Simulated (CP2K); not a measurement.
# Near-edge X-ray absorption of pyrrole monohydrate by TDDFT, part 2 of 2

Aim: the absorption lines of gas-phase pyrrole monohydrate (N K edge), atom by atom, and how they depend on functional, basis and the core-level correction.

CP2K 2026.2; core excitations of pyrrole monohydrate by linear-response TDDFT with core-valence separation.

So far. Step 2 (Relaxing the start structure): The optimisation converged. Bond lengths (Å): C1–C2 1.425, C1–C5 1.386, C2–C3 1.386, C3–N4 1.375, N4–C5 1.376, C–H 1.084, N–H 1.020, O–H 0.971. Step 4 (GW2X correction, N K edge): Against PBEh(45%) in aug-cc-pVDZ, the leading line moves by +4.76 eV, to 402.70 eV.

### Step 5. Another functional, N K edge

Level of this step: core excitations by linear-response TDDFT with core-valence separation, all-electron GAPW, PBEh(60%) (CP2K).

Changed: functional from PBEh(45%) to PBEh(60%).

Contents of run.inp:

```
&GLOBAL
  PROJECT mol
  RUN_TYPE ENERGY
  PRINT_LEVEL LOW
  PREFERRED_DIAG_LIBRARY SCALAPACK
&END GLOBAL
&FORCE_EVAL
  &DFT
    BASIS_SET_FILE_NAME EMSL_BASIS_SETS
    POTENTIAL_FILE_NAME POTENTIAL
    AUTO_BASIS RI_XAS MEDIUM
    CHARGE 0
    &MGRID
      CUTOFF 300
      REL_CUTOFF 50
      NGRIDS 5
    &END MGRID
    &QS
      METHOD GAPW
    &END QS
    &POISSON
      PERIODIC NONE
      PSOLVER WAVELET
    &END POISSON
    &SCF
      SCF_GUESS ATOMIC
      EPS_SCF 1.0E-07
      MAX_SCF 60
    &END SCF
    &XC
      &XC_FUNCTIONAL
        &HYB_GGA_XC_PBEH
          _BETA 0.60
        &END HYB_GGA_XC_PBEH
      &END XC_FUNCTIONAL
      &HF
        FRACTION 0.6
        &MEMORY
          MAX_MEMORY 4800
        &END MEMORY
      &END HF
    &END XC
    &XAS_TDP
      &DONOR_STATES
        DEFINE_EXCITED BY_INDEX
        ATOM_LIST 4
        STATE_TYPES 1s
        N_SEARCH 6
        LOCALIZE
      &END DONOR_STATES
      TAMM_DANCOFF T
      N_EXCITED 24
      GRID N 150 200
      &KERNEL
        RI_REGION 3
        &XC_FUNCTIONAL
          &HYB_GGA_XC_PBEH
            _BETA 0.60
          &END HYB_GGA_XC_PBEH
        &END XC_FUNCTIONAL
        &EXACT_EXCHANGE
          FRACTION 0.6
        &END EXACT_EXCHANGE
      &END KERNEL
    &END XAS_TDP
    &LOCALIZE
    &END LOCALIZE
  &END DFT
  &SUBSYS
    &CELL
      ABC 15 15 15
      PERIODIC NONE
    &END CELL
    &TOPOLOGY
      &CENTER_COORDINATES
      &END CENTER_COORDINATES
    &END TOPOLOGY
    &COORD
      C     0.043257    2.104915    0.187862
      C     1.154693    1.543993    0.881873
      C     1.082537    0.167515    0.732501
      N    -0.031872   -0.116271   -0.021882
      C    -0.672305    1.053070   -0.362885
      O    -0.937957   -2.750943   -0.834266
      H    -0.208391    3.156752    0.101800
      H     1.921938    2.082298    1.428296
      H     1.727304   -0.624501    1.095643
      H    -0.335706   -1.051187   -0.295782
      H    -1.576938    1.039929   -0.959874
      H    -1.507536   -3.357067   -0.333672
      H    -0.659022   -3.248502   -1.619613
    &END COORD
    &KIND C
      BASIS_SET aug-cc-pVDZ
      POTENTIAL ALL
    &END KIND
    &KIND N
      BASIS_SET aug-cc-pVDZ
      POTENTIAL ALL
    &END KIND
    &KIND O
      BASIS_SET aug-cc-pVDZ
      POTENTIAL ALL
    &END KIND
    &KIND H
      BASIS_SET aug-cc-pVDZ
      POTENTIAL ALL
    &END KIND
  &END SUBSYS
&END FORCE_EVAL
```

Command:

```console
$ OMP_NUM_THREADS=2 cp2k.psmp -i run.inp -o run.out
```

Numbers of over 12 decimals in the logs are rounded to 6 here.

What it wrote:

```text
 [... SCF ...]
 Total energy:                                              -286.355802
 [...]
  # Start of calculations for donor state of type 1s for atom   4 of kind N
    The following localized MO(s) have been associated with the donor state(s)
    based on the overlap with the components of a minimal STO basis:
                                             Spin   MO index     overlap(sum)
                                                1          2          0.99307
    The next best overlap for spin 1 is 0.00000 for MO with index    1
    Mulliken population analysis retricted to the associated MO(s) yields:
                                                  Spin  MO index     charge
                                                     1         2      0.993
    Calculations done:
    First singlet XAS excitation energy (eV):                403.071385
  !===========================================================================!
  !     End of TDDFPT driven X-rays absorption spectroscopy calculations      !
  !===========================================================================!
 ENERGY| Total FORCE_EVAL ( QS ) energy [hartree]           -286.355802
```

Wall time 90 s (2 threads of Arm Neoverse V2, shared host); peak memory 2.5 GiB.

Against PBEh(45%) in aug-cc-pVDZ, the leading line moves by +5.13 eV, to 403.07 eV; the strength of N4's goes from 0.0359 to 0.0415. The next line of N4 over the strength cut lies 1.89 eV higher, against 0.98.

### Step 6. Another basis, N K edge

Changed: basis from aug-cc-pVDZ to pc-1.

Contents of run.inp:

```
&GLOBAL
  PROJECT mol
  RUN_TYPE ENERGY
  PRINT_LEVEL LOW
  PREFERRED_DIAG_LIBRARY SCALAPACK
&END GLOBAL
&FORCE_EVAL
  &DFT
    BASIS_SET_FILE_NAME EMSL_BASIS_SETS
    POTENTIAL_FILE_NAME POTENTIAL
    AUTO_BASIS RI_XAS MEDIUM
    CHARGE 0
    &MGRID
      CUTOFF 300
      REL_CUTOFF 50
      NGRIDS 5
    &END MGRID
    &QS
      METHOD GAPW
    &END QS
    &POISSON
      PERIODIC NONE
      PSOLVER WAVELET
    &END POISSON
    &SCF
      SCF_GUESS ATOMIC
      EPS_SCF 1.0E-07
      MAX_SCF 60
    &END SCF
    &XC
      &XC_FUNCTIONAL
        &HYB_GGA_XC_PBEH
          _BETA 0.45
        &END HYB_GGA_XC_PBEH
      &END XC_FUNCTIONAL
      &HF
        FRACTION 0.45
        &MEMORY
          MAX_MEMORY 4800
        &END MEMORY
      &END HF
    &END XC
    &XAS_TDP
      &DONOR_STATES
        DEFINE_EXCITED BY_INDEX
        ATOM_LIST 4
        STATE_TYPES 1s
        N_SEARCH 6
        LOCALIZE
      &END DONOR_STATES
      TAMM_DANCOFF T
      N_EXCITED 24
      GRID N 150 200
      &KERNEL
        RI_REGION 3
        &XC_FUNCTIONAL
          &HYB_GGA_XC_PBEH
            _BETA 0.45
          &END HYB_GGA_XC_PBEH
        &END XC_FUNCTIONAL
        &EXACT_EXCHANGE
          FRACTION 0.45
        &END EXACT_EXCHANGE
      &END KERNEL
    &END XAS_TDP
    &LOCALIZE
    &END LOCALIZE
  &END DFT
  &SUBSYS
    &CELL
      ABC 15 15 15
      PERIODIC NONE
    &END CELL
    &TOPOLOGY
      &CENTER_COORDINATES
      &END CENTER_COORDINATES
    &END TOPOLOGY
    &COORD
      C     0.043257    2.104915    0.187862
      C     1.154693    1.543993    0.881873
      C     1.082537    0.167515    0.732501
      N    -0.031872   -0.116271   -0.021882
      C    -0.672305    1.053070   -0.362885
      O    -0.937957   -2.750943   -0.834266
      H    -0.208391    3.156752    0.101800
      H     1.921938    2.082298    1.428296
      H     1.727304   -0.624501    1.095643
      H    -0.335706   -1.051187   -0.295782
      H    -1.576938    1.039929   -0.959874
      H    -1.507536   -3.357067   -0.333672
      H    -0.659022   -3.248502   -1.619613
    &END COORD
    &KIND C
      BASIS_SET pc-1
      POTENTIAL ALL
    &END KIND
    &KIND N
      BASIS_SET pc-1
      POTENTIAL ALL
    &END KIND
    &KIND O
      BASIS_SET pc-1
      POTENTIAL ALL
    &END KIND
    &KIND H
      BASIS_SET pc-1
      POTENTIAL ALL
    &END KIND
  &END SUBSYS
&END FORCE_EVAL
```

What it wrote:

```text
 [... SCF ...]
 Total energy:                                              -286.233754
 [...]
  # Start of calculations for donor state of type 1s for atom   4 of kind N
    The following localized MO(s) have been associated with the donor state(s)
    based on the overlap with the components of a minimal STO basis:
                                             Spin   MO index     overlap(sum)
                                                1          2          0.99833
    The next best overlap for spin 1 is 0.00000 for MO with index    1
    Mulliken population analysis retricted to the associated MO(s) yields:
                                                  Spin  MO index     charge
                                                     1         2      0.999
    Calculations done:
    First singlet XAS excitation energy (eV):                397.478906
  !===========================================================================!
  !     End of TDDFPT driven X-rays absorption spectroscopy calculations      !
  !===========================================================================!
 ENERGY| Total FORCE_EVAL ( QS ) energy [hartree]           -286.233754
```

It took 45 s on 2 threads; peak memory 1.8 GiB.

Against PBEh(45%) in aug-cc-pVDZ, the leading line moves by -0.46 eV, to 397.48 eV. The next line of N4 over the strength cut lies 1.99 eV higher, against 0.98.

```
                                    atom  energy (eV)  states  strength, one atom
N4 (bonded to 2 C and H, gives 1 H bond)       397.48       1              0.0372
                                               399.47       1              0.0087
                                               401.29       1              0.0024
                                               401.90       1              0.0029
```

### Step 7. The N K edge level by level

```
           level  exact exchange (%)  N4 (eV)
       PBEh(45%)                  45   397.94
       PBEh(60%)                  60   403.07
PBEh(45%) + GW2X                  45   402.70
```

Leading lines.

### Step 8. Summary of results

* N 1s ionisation energy, PBEh(45%) + GW2X: N4 405.80 eV
* N K edge, leading lines, PBEh(45%) + GW2X: N4 402.70 eV

What this shows: At the N K edge the leading line of N4 moves from 397.9 eV (PBEh(45%)) to 403.1 eV (PBEh(60%)); with GW2X it lies at 402.7 eV (PBEh(45%)). Lines are vertical, at one geometry, with no vibrational structure. GW2X ionisation energies and lines can be off by 1 to 2 eV either way, and a good line position may hide errors that cancel. These values hold no scalar relativity, about 0.2 eV for N 1s. Rydberg lines, and the discretised continuum above threshold, depend on the basis and the box. This is one low-energy arrangement of the cluster, relaxed without a dispersion correction; others exist.

[Banner, clock and machine lines of the logs are left out without a mark of their own.]

[Logs are printed without paths, hosts, clocks, repeated set-up lines and the standing remarks that a program may print on its own settings, such as how far it seeks lower states.]

[Hosts, paths, dates, database ids (printed as entryN), source tags and the programs' standing remarks are cut or masked in the printed files.]
